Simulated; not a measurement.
# Li2O (111) on Al(111): work function and capacitance, part 6 of 7

Aim: how a film of Li2O (111) changes the work function of Al(111), and how thick it looks to a field.

Plane-wave DFT, PBE-D3(BJ), built-in PAW.

So far, work function, upper face (eV): step 2 (the bare metal) 4.06; step 3 (25 atoms, units 1) 2.96; step 8 (34 atoms, units 2) 2.81.

### Step 9. Atoms held, 34 atoms, units 2, field 0.1 V/Å

input.yaml reads:

```yaml
crystal:
  lattice:
    - [5.6583213037, 7.0e-10, 0.0]
    - [-2.8291606525, 4.9002499914, 0.0]
    - [0.0, 0.0, 31.1760343639]
  atoms:
    - { symbol: Al, position: [0.0, 0.0, 0.2886832846] }
    - { symbol: Al, position: [0.0, 0.5, 0.2886832846] }
    - { symbol: Al, position: [0.5, 0.0, 0.2886832846] }
    - { symbol: Al, position: [0.5, 0.5, 0.2886832846] }
    - { symbol: Al, position: [0.3333333333, 0.1666666667, 0.3644187776] }
    - { symbol: Al, position: [0.3333333333, 0.6666666667, 0.3644187776] }
    - { symbol: Al, position: [0.8333333333, 0.1666666667, 0.3644187776] }
    - { symbol: Al, position: [0.8333333333, 0.6666666667, 0.3644187776] }
    - { symbol: Al, position: [0.1666666667, 0.3333333333, 0.4374984165] }
    - { symbol: Al, position: [0.1628852473, 0.8318855339, 0.4368553874] }
    - { symbol: Al, position: [0.6690002865, 0.3371147527, 0.4368553874] }
    - { symbol: Al, position: [0.6681144661, 0.8309997135, 0.4368553874] }
    - { symbol: Al, position: [-0.0051015781, 0.00023038, 0.5128165748] }
    - { symbol: Al, position: [0.0053319582, 0.5051015781, 0.5128165748] }
    - { symbol: Al, position: [0.5, 0.0, 0.5067103048] }
    - { symbol: Al, position: [0.49976962, 0.4946680418, 0.5128165748] }
    - { symbol: Li, position: [0.1666666667, 0.3333333333, 0.5937012941] }
    - { symbol: Li, position: [0.5, 0.0, 0.594559777] }
    - { symbol: Li, position: [0.8333333333, 0.6666666667, 0.593639451] }
    - { symbol: O, position: [0.1653905567, 0.6655556477, 0.6144591755] }
    - { symbol: O, position: [0.500165091, 0.3346094433, 0.6144591755] }
    - { symbol: O, position: [0.8344443523, -0.000165091, 0.6144591755] }
    - { symbol: Li, position: [0.1654791544, -0.0001073219, 0.6349949518] }
    - { symbol: Li, position: [0.5001073219, 0.6655864764, 0.6349949518] }
    - { symbol: Li, position: [0.8344135236, 0.3345208456, 0.6349949518] }
    - { symbol: Li, position: [0.1664652549, 0.6664884225, 0.6776415028] }
    - { symbol: Li, position: [0.5000231675, 0.3335347451, 0.6776415028] }
    - { symbol: Li, position: [0.8335115775, -2.31675e-05, 0.6776415028] }
    - { symbol: O, position: [0.1668525791, 2.35616e-05, 0.6989630202] }
    - { symbol: O, position: [0.4999764384, 0.6668290175, 0.6989630202] }
    - { symbol: O, position: [0.8331709825, 0.3331474209, 0.6989630202] }
    - { symbol: Li, position: [0.1666666667, 0.3333333333, 0.7182756738] }
    - { symbol: Li, position: [0.5, 0.0, 0.7182591891] }
    - { symbol: Li, position: [0.8333333333, 0.6666666667, 0.7182761447] }
kpoints:
  mp_grid: { grid: [6, 6, 1] }
hamiltonian:
  xc: pbe
  dispersion: d3bj
scf:
  occupations: { method: fermi_dirac, width: 0.1 }
  convergence: { dr2_threshold: 1.0e-10 }
efield:
  axis: 3
  dipole_correction: true
  ramp_position: 0.97
  ramp_width: 0.06
  amplitude: 0.1
output:
  write_potential: true
  write_density: true
  volumetric_format: npy
```

Run with:

```bash
dft run input.yaml --threads 4 --pin off --max-ram 8192MiB --backend cpu --events-out ev --progress --plain --runs-dir out
```

Numbers of over 12 decimals in the logs are rounded to 6 here.

The program printed:

```text
[...]
Crystal: 34 atoms, lattice volume = 864.424 Å³
Basis set: ecut = 420 eV, 16965 PW (Γ)
Bands: 94, of which v1, the nominal top of the filled ones, is band 60 counted from 1 (59 counted from 0)
Symmetry: 3 space group operations
[...]
k-points: 8 of 36 (time reversal used)
[...]
k-point 0: bands = [... 56 lower, -0.1492, 0.1462, 0.1462, 0.9634, 1.1418, 1.2724, 1.2836, 1.2836, ... 30 higher]
  k-point 1: bands = [... 56 lower, 0.0892, 0.1234, 0.1791, 0.5691, 0.6977, 1.1049, 1.1585, 1.8052, ... 30 higher]
  k-point 2: bands = [... 56 lower, 0.3895, 0.4388, 0.9616, 1.5016, 1.5779, 1.5901, 2.0056, 2.1271, ... 30 higher]
  k-point 7: bands = [... 56 lower, 0.0557, 0.6391, 0.6482, 1.7328, 2.4656, 2.5170, 2.5910, 3.2043, ... 30 higher]
[key lines of the parts left out:]
SCF converged after 23 iterations
Free energy (F): -14482.853758 eV
Fermi energy:    1.320433 eV
Dipole field:    D = 0.085280 V/Å  (p = 0.407392 e·Å, saw-weighted, corrected)
```

Run time: 1.7 min. Hardware: 4 threads of Arm Neoverse N1, shared host; peak memory 2.1 GiB.

The dipole is 0.407 e·Å.

### Step 10. Single point, 34 atoms, units 2, field -0.1 V/Å

input.yaml, as its differences from that of step 9:

```diff
@@ -53,3 +53,3 @@
   ramp_width: 0.06
-  amplitude: 0.1
+  amplitude: -0.1
 output:
```

The program printed:

```text
[...]
Crystal: 34 atoms, lattice volume = 864.424 Å³
Basis set: ecut = 420 eV, 16965 PW (Γ)
Bands: 94, of which v1, the nominal top of the filled ones, is band 60 counted from 1 (59 counted from 0)
Symmetry: 3 space group operations
[...]
k-points: 8 of 36 (time reversal used)
[...]
k-point 0: bands = [... 56 lower, -0.1544, 0.0871, 0.0871, 1.0805, 1.2627, 1.3926, 1.4028, 1.4028, ... 30 higher]
  k-point 1: bands = [... 56 lower, 0.0614, 0.2406, 0.2934, 0.6880, 0.8149, 1.2250, 1.2784, 1.9267, ... 30 higher]
  k-point 2: bands = [... 56 lower, 0.5036, 0.5531, 1.0809, 1.6255, 1.6993, 1.7099, 2.1260, 2.2485, ... 30 higher]
  k-point 7: bands = [... 56 lower, 0.1270, 0.7558, 0.7693, 1.8523, 2.5921, 2.6439, 2.7191, 3.3241, ... 30 higher]
[key lines of the parts left out:]
SCF converged after 23 iterations
Free energy (F): -14482.817768 eV
Fermi energy:    1.440984 eV
Dipole field:    D = -0.009934 V/Å  (p = -0.047457 e·Å, saw-weighted, corrected)
```

Wall time 1.8 min (4 threads); peak memory 2.1 GiB.

The dipole is -0.0475 e·Å.

### Step 11. Field on, atoms free, 34 atoms, units 2, field 0.1 V/Å

The same pair of relaxations in the field for this thickness.

input.yaml, as its differences from that of step 10:

```diff
@@ -53,3 +53,7 @@
   ramp_width: 0.06
-  amplitude: -0.1
+  amplitude: 0.1
+relax:
+  f_tol: 0.001
+  max_steps: 60
+  constraints: [{ sites: [0, 1, 2, 3, 4, 5, 6, 7] }]
 output:
```

The program printed:

```text
[...]
Crystal: 34 atoms, lattice volume = 864.424 Å³
Basis set: ecut = 420 eV, 16965 PW (Γ), exchange–correlation on 80×80×432 points (8 copies of the dense FFT grid, shifted against one another)
Bands: 94, of which v1, the nominal top of the filled ones, is band 60 counted from 1 (59 counted from 0)
Symmetry: 3 space group operations
[...]
- { symbol: Li, position: [0.833453, -1.698371338474544e-5, 0.677457] }
    - { symbol: O, position: [0.166829, 2.4043290710318414e-5, 0.698636] }
    - { symbol: O, position: [0.499976, 0.666805, 0.698636] }
    - { symbol: O, position: [0.833195, 0.333171, 0.698636] }
    - { symbol: Li, position: [0.166667, 0.333333, 0.718168] }
    - { symbol: Li, position: [0.500000, 8.155969421126743e-17, 0.718170] }
    - { symbol: Li, position: [0.833333, 0.666667, 0.718167] }
[key lines of the parts left out:]
SCF converged after 7 iterations
Free energy (F): -14482.854306 eV
Fermi energy:    1.358581 eV
Dipole field:    D = 0.088859 V/Å  (p = 0.424487 e·Å, saw-weighted, corrected)
```

Wall time 3.4 min (4 threads); peak memory 2 GiB.

The steps of the relaxation:

```
step  energy less that of the first step (eV)  largest force component (eV/Å)
   1                                   0.0000                          0.0547
   2                                  -0.0007                          0.0214
   3                                  -0.0009                          0.0050
   4                                  -0.0009                          0.0021
   5                                  -0.0009                          0.0003
```

The run keeps the 3 symmetry operations that it works with, so distortions that break them were not tested.

The atoms that moved most (Å):

```
atom     dx      dy      dz  length
 O29  0.000   0.000  -0.010   0.010
 O31  0.000   0.000  -0.010   0.010
 O30  0.000   0.000  -0.010   0.010
 O22  0.001   0.000  -0.010   0.010
 O21  0.000   0.001  -0.010   0.010
 O20  0.000  -0.001  -0.010   0.010
Li18  0.000   0.000  -0.007   0.007
Li24  0.000   0.000  -0.006   0.006
```

The relaxed structure:

```xyz
34
Lattice="5.6583 0.0000 0.0000 -2.8292 4.9002 0.0000 0.0000 0.0000 31.1760" Properties=species:S:1:pos:R:3
Al    0.0000    0.0000    9.0000
Al   -1.4146    2.4501    9.0000
Al    2.8292    0.0000    9.0000
Al    1.4146    2.4501    9.0000
Al    1.4146    0.8167   11.3611
Al    0.0000    3.2668   11.3611
Al    4.2437    0.8167   11.3611
Al    2.8292    3.2668   11.3611
Al    0.0000    1.6334   13.6410
Al   -1.4325    4.0762   13.6201
Al    2.8317    1.6526   13.6201
Al    1.4299    4.0717   13.6201
Al   -0.0317    0.0011   15.9912
Al   -1.3978    2.4771   15.9912
Al    2.8292    0.0000   15.7949
Al    1.4295    2.4221   15.9912
Li    0.0000    1.6334   18.5059
Li    2.8292    0.0000   18.5291
Li    2.8292    3.2668   18.5037
O    -0.9475    3.2607   19.1466
O     1.8830    1.6404   19.1466
O     4.7228   -0.0008   19.1466
Li    0.9369   -0.0006   19.7907
Li    0.9466    3.2618   19.7907
Li    3.7748    1.6390   19.7907
Li   -0.9435    3.2662   21.1204
Li    1.8858    1.6341   21.1204
Li    4.7160   -0.0001   21.1204
O     0.9439    0.0001   21.7807
O     0.9425    3.2675   21.7807
O     3.7719    1.6326   21.7807
Li    0.0000    1.6334   22.3896
Li    2.8292    0.0000   22.3897
Li    2.8292    3.2668   22.3896
```

The relaxation took 5 steps and lowered the energy by 8.9e-4 eV; the largest force on the free atoms ends at 2.8e-4 eV/Å.

The dipole is 0.424 e·Å.

### Step 12. Field on, atoms free, 34 atoms, units 2, field -0.1 V/Å

The opposite sign, again from the field-free geometry; the difference of the two cancels what relaxes without a field.

input.yaml, as its differences from that of step 11:

```diff
@@ -53,3 +53,3 @@
   ramp_width: 0.06
-  amplitude: 0.1
+  amplitude: -0.1
 relax:
```

The program printed:

```text
[...]
Crystal: 34 atoms, lattice volume = 864.424 Å³
Basis set: ecut = 420 eV, 16965 PW (Γ), exchange–correlation on 80×80×432 points (8 copies of the dense FFT grid, shifted against one another)
Bands: 94, of which v1, the nominal top of the filled ones, is band 60 counted from 1 (59 counted from 0)
Symmetry: 3 space group operations
[...]
- { symbol: Li, position: [0.833434, -1.918117871862947e-5, 0.677937] }
    - { symbol: O, position: [0.166808, 2.269804776443831e-5, 0.699381] }
    - { symbol: O, position: [0.499977, 0.666785, 0.699381] }
    - { symbol: O, position: [0.833215, 0.333192, 0.699381] }
    - { symbol: Li, position: [0.166667, 0.333333, 0.718483] }
    - { symbol: Li, position: [0.500000, 8.170653200488539e-17, 0.718482] }
    - { symbol: Li, position: [0.833333, 0.666667, 0.718482] }
[key lines of the parts left out:]
SCF converged after 7 iterations
Free energy (F): -14482.818237 eV
Fermi energy:    1.403161 eV
Dipole field:    D = -0.013370 V/Å  (p = -0.063868 e·Å, saw-weighted, corrected)
```

Wall time 3.1 min (4 threads); peak memory 2 GiB.

Relaxation path:

```
step  energy less that of the first step (eV)  largest force component (eV/Å)
   1                                   0.0000                          0.0493
   2                                  -0.0007                          0.0203
   3                                  -0.0008                          0.0024
   4                                  -0.0008                          0.0009
```

Forces are held to the 3 operations that the run works with; a distortion that breaks them can't arise in this run.

The atoms that moved most (Å):

```
atom     dx     dy     dz  length
 O29  0.000  0.000  0.013   0.013
 O31  0.000  0.000  0.013   0.013
 O30  0.000  0.000  0.013   0.013
 O22  0.000  0.000  0.013   0.013
 O21  0.000  0.000  0.013   0.013
 O20  0.000  0.000  0.013   0.013
Li26  0.000  0.000  0.009   0.009
Li28  0.000  0.000  0.009   0.009
```

The relaxed structure:

```cif
data_structure
_symmetry_space_group_name_H-M 'P 1'
_symmetry_Int_Tables_number 1
_cell_length_a 5.6583
_cell_length_b 5.6583
_cell_length_c 31.1760
_cell_angle_alpha 90.000
_cell_angle_beta 90.000
_cell_angle_gamma 120.000
_cell_volume 864.42
loop_
_atom_site_label
_atom_site_type_symbol
_atom_site_fract_x
_atom_site_fract_y
_atom_site_fract_z
_atom_site_occupancy
Al1 Al 0.00000 0.00000 0.28868 1
Al2 Al 0.00000 0.50000 0.28868 1
Al3 Al 0.50000 0.00000 0.28868 1
Al4 Al 0.50000 0.50000 0.28868 1
Al5 Al 0.33333 0.16667 0.36442 1
Al6 Al 0.33333 0.66667 0.36442 1
Al7 Al 0.83333 0.16667 0.36442 1
Al8 Al 0.83333 0.66667 0.36442 1
Al9 Al 0.16667 0.33333 0.43750 1
Al10 Al 0.16292 0.83189 0.43686 1
Al11 Al 0.66898 0.33708 0.43686 1
Al12 Al 0.66811 0.83102 0.43686 1
Al13 Al 0.99503 0.00024 0.51278 1
Al14 Al 0.00521 0.50497 0.51278 1
Al15 Al 0.50000 0.00000 0.50675 1
Al16 Al 0.49976 0.49479 0.51278 1
Li17 Li 0.16667 0.33333 0.59394 1
Li18 Li 0.50000 0.00000 0.59475 1
Li19 Li 0.83333 0.66667 0.59387 1
O20 O 0.16539 0.66555 0.61487 1
O21 O 0.50016 0.33461 0.61487 1
O22 O 0.83445 0.99984 0.61487 1
Li23 Li 0.16549 0.99989 0.63528 1
Li24 Li 0.50011 0.66560 0.63528 1
Li25 Li 0.83440 0.33451 0.63528 1
Li26 Li 0.16655 0.66657 0.67794 1
Li27 Li 0.50002 0.33345 0.67794 1
Li28 Li 0.83343 0.99998 0.67794 1
O29 O 0.16681 0.00002 0.69938 1
O30 O 0.49998 0.66678 0.69938 1
O31 O 0.83322 0.33319 0.69938 1
Li32 Li 0.16667 0.33333 0.71848 1
Li33 Li 0.50000 0.00000 0.71848 1
Li34 Li 0.83333 0.66667 0.71848 1
```

The relaxation took 4 steps and lowered the energy by 8.3e-4 eV; the largest force on the free atoms ends at 8.6e-4 eV/Å.

The dipole is -0.0639 e·Å.

### Step 13. Film on the metal, relaxed, 43 atoms, units 3

System of this step: 3 units of Li2O (111) on Al(111). The cell holds 43 atoms: 16 Al, 18 Li and 9 O. Cell: a = 5.658 Å, b = 5.658 Å, c = 33.843 Å, α = 90.0°, β = 90.0°, γ = 120.0°. Regions: metal, 16 atoms (16 Al); film, 27 atoms (18 Li and 9 O). Vacuum lies along c.

The next thickness, treated alike, to see whether the work function has settled and what the added layers screen.

input.yaml reads:

```yaml
crystal:
  lattice:
    - [5.6583213099, 0.0, 0.0]
    - [-2.8291606562, 4.9002499864, 0.0]
    - [0.0, 0.0, 33.8433926076]
  atoms:
    - { symbol: Al, position: [0.0, 0.0, 0.2659307861] }
    - { symbol: Al, position: [0.0, 0.5, 0.2659307861] }
    - { symbol: Al, position: [0.5, 0.0, 0.2659307861] }
    - { symbol: Al, position: [0.5, 0.5, 0.2659307861] }
    - { symbol: Al, position: [0.33333333, 0.16666667, 0.3356972058] }
    - { symbol: Al, position: [0.33333333, 0.66666667, 0.3356972058] }
    - { symbol: Al, position: [0.83333333, 0.16666667, 0.3356972058] }
    - { symbol: Al, position: [0.83333333, 0.66666667, 0.3356972058] }
    - { symbol: Al, position: [0.16666667, 0.33333333, 0.4054636255] }
    - { symbol: Al, position: [0.16666667, 0.83333333, 0.4054636255] }
    - { symbol: Al, position: [0.66666667, 0.33333333, 0.4054636255] }
    - { symbol: Al, position: [0.66666667, 0.83333333, 0.4054636255] }
    - { symbol: Al, position: [0.0, 0.0, 0.4752300452] }
    - { symbol: Al, position: [0.0, 0.5, 0.4752300452] }
    - { symbol: Al, position: [0.5, 0.0, 0.4752300452] }
    - { symbol: Al, position: [0.5, 0.5, 0.4752300452] }
    - { symbol: Li, position: [0.1666666667, 0.3333333333, 0.5370323599] }
    - { symbol: Li, position: [0.4999999967, 3.3e-09, 0.5370323599] }
    - { symbol: Li, position: [0.8333333367, 0.6666666633, 0.5370323599] }
    - { symbol: O, position: [0.1666666667, 0.6666666733, 0.5567360453] }
    - { symbol: O, position: [0.4999999967, 0.3333333433, 0.5567360453] }
    - { symbol: O, position: [0.8333333367, 3.3e-09, 0.5567360453] }
    - { symbol: Li, position: [0.1666666667, 3.3e-09, 0.5764397307] }
    - { symbol: Li, position: [0.4999999967, 0.6666666733, 0.5764397307] }
    - { symbol: Li, position: [0.8333333367, 0.3333333333, 0.5764397307] }
    - { symbol: Li, position: [0.1666666667, 0.6666666733, 0.6158471015] }
    - { symbol: Li, position: [0.4999999967, 0.3333333433, 0.6158471015] }
    - { symbol: Li, position: [0.8333333367, 3.3e-09, 0.6158471015] }
    - { symbol: O, position: [0.1666666667, 3.3e-09, 0.6355507869] }
    - { symbol: O, position: [0.4999999967, 0.6666666733, 0.6355507869] }
    - { symbol: O, position: [0.8333333367, 0.3333333333, 0.6355507869] }
    - { symbol: Li, position: [0.1666666667, 0.3333333333, 0.6552544723] }
    - { symbol: Li, position: [0.4999999967, 3.3e-09, 0.6552544723] }
    - { symbol: Li, position: [0.8333333367, 0.6666666633, 0.6552544723] }
    - { symbol: Li, position: [0.1666666667, 3.3e-09, 0.6946618431] }
    - { symbol: Li, position: [0.4999999967, 0.6666666733, 0.6946618431] }
    - { symbol: Li, position: [0.8333333367, 0.3333333333, 0.6946618431] }
    - { symbol: O, position: [0.1666666667, 0.3333333333, 0.7143655285] }
    - { symbol: O, position: [0.4999999967, 3.3e-09, 0.7143655285] }
    - { symbol: O, position: [0.8333333367, 0.6666666633, 0.7143655285] }
    - { symbol: Li, position: [0.1666666667, 0.6666666733, 0.7340692139] }
    - { symbol: Li, position: [0.4999999967, 0.3333333433, 0.7340692139] }
    - { symbol: Li, position: [0.8333333367, 3.3e-09, 0.7340692139] }
kpoints:
  mp_grid: { grid: [6, 6, 1] }
hamiltonian:
  xc: pbe
  dispersion: d3bj
scf:
  occupations: { method: fermi_dirac, width: 0.1 }
  convergence: { dr2_threshold: 1.0e-09 }
efield:
  axis: 3
  dipole_correction: true
  ramp_position: 0.97
  ramp_width: 0.06
relax:
  f_tol: 0.005
  max_steps: 90
  constraints: [{ sites: [0, 1, 2, 3, 4, 5, 6, 7] }]
output:
  write_potential: true
  write_density: true
  volumetric_format: npy
```

The program printed:

```text
[...]
Crystal: 43 atoms, lattice volume = 938.382 Å³
Basis set: ecut = 420 eV, 18329 PW (Γ), exchange–correlation on 80×80×480 points (8 copies of the dense FFT grid, shifted against one another)
Bands: 121, of which v1, the nominal top of the filled ones, is band 78 counted from 1 (77 counted from 0)
Symmetry: 3 space group operations
[...]
- { symbol: Li, position: [0.833263, 0.333252, 0.700432] }
    - { symbol: O, position: [0.166667, 0.333333, 0.720194] }
    - { symbol: O, position: [0.5, 2.3653118373086135e-17, 0.720210] }
    - { symbol: O, position: [0.833333, 0.666667, 0.720191] }
    - { symbol: Li, position: [0.166638, 0.666642, 0.737955] }
    - { symbol: Li, position: [0.500004, 0.333362, 0.737955] }
    - { symbol: Li, position: [0.833358, -3.6064036974641466e-6, 0.737955] }
[key lines of the parts left out:]
SCF converged after 9 iterations
Free energy (F): -17424.789301 eV
Fermi energy:    1.618232 eV
Dipole field:    D = 0.035418 V/Å  (p = 0.183669 e·Å, saw-weighted, corrected)
Work function:   Φ+ = 2.7886 eV   Φ− = 3.9872 eV
```

Wall time 7.5 min (4 threads); peak memory 2.6 GiB; 28 min of CPU time.

Step by step:

```
step  energy less that of the first step (eV)  largest force component (eV/Å)
   1                                   0.0000                          3.0685
   2                                  -0.6590                          1.5582
   3                                  -0.9367                          0.2645
   4                                  -0.9638                          0.0985
   5                                  -0.9747                          0.0397
   6                                  -0.9757                          0.0078
   7                                  -0.9762                          0.0082
   8                                  -0.9762                          0.0040
```

Forces are held to the 3 operations that the run works with; a distortion that breaks them can't arise in this run.

The atoms that moved most (Å):

```
atom      dx      dy      dz  length
Li18   0.000   0.000   0.354   0.354
Li17   0.000   0.000   0.327   0.327
Li19   0.000   0.000   0.325   0.325
 O20  -0.004  -0.006   0.304   0.304
 O22   0.007  -0.001   0.304   0.304
 O21  -0.003   0.007   0.304   0.304
Al15   0.000   0.000  -0.289   0.289
Li24   0.004  -0.006   0.276   0.276
```

Running mean over 2.361 and then 2.667 Å of the planar mean; the ramp of the sawtooth is left out. Table of electron's electrostatic potential energy less the Fermi level by z:

z (Å), electron's electrostatic potential energy less the Fermi level (eV) and a bar from the least value:
```
        4       3.98 ##############################
        5       3.95 ##############################
        6       3.60 #############################
        7       1.85 #######################
        8      -1.13 #############
        9      -3.68 ####
       10      -4.63 #
       11      -4.79 #
       12      -4.93 
       13      -4.96 
       14      -4.89 
       15      -4.74 #
       16      -3.85 ####
       17      -2.43 #########
       18      -1.90 ##########
       19      -2.43 ########
       20      -2.97 #######
       21      -3.05 ######
       22      -3.04 ######
       23      -3.04 ######
       24      -2.75 #######
       25      -1.47 ############
       26       0.65 ###################
       27       2.28 ########################
       28       2.74 ##########################
       29       2.78 ##########################
       30       2.79 ##########################
```

The relaxation took 8 steps and lowered the energy by 0.98 eV; the largest force on the free atoms ends at 0.0040 eV/Å.

By hand: a sheet of dipoles makes a step −p/(ε₀A) in the electron's potential. With e/ε₀ = 180.95 V·Å, p = 0.1837 e·Å and A = 27.73 Å², that is −180.95 × (0.1837) / 27.73 = -1.199 eV, and the two vacuum levels of the run differ by -1.199 eV.

The work function is now 2.79 eV, -1.27 eV from the bare metal.

(Part 6 of 7 ends here.)

[Logs are printed without paths, hosts, clocks, repeated set-up lines and the standing remarks that a program may print on its own settings, such as how far it seeks lower states.]

[Hosts, paths, dates, database ids (printed as entryN), source tags and the programs' standing remarks are cut or masked in the printed files.]

[Maps of the electrostatic potential energy from the program leave out the sawtooth potential of an applied field or a dipole correction, so their vacuum need not be flat; planar profiles and work functions include it.]
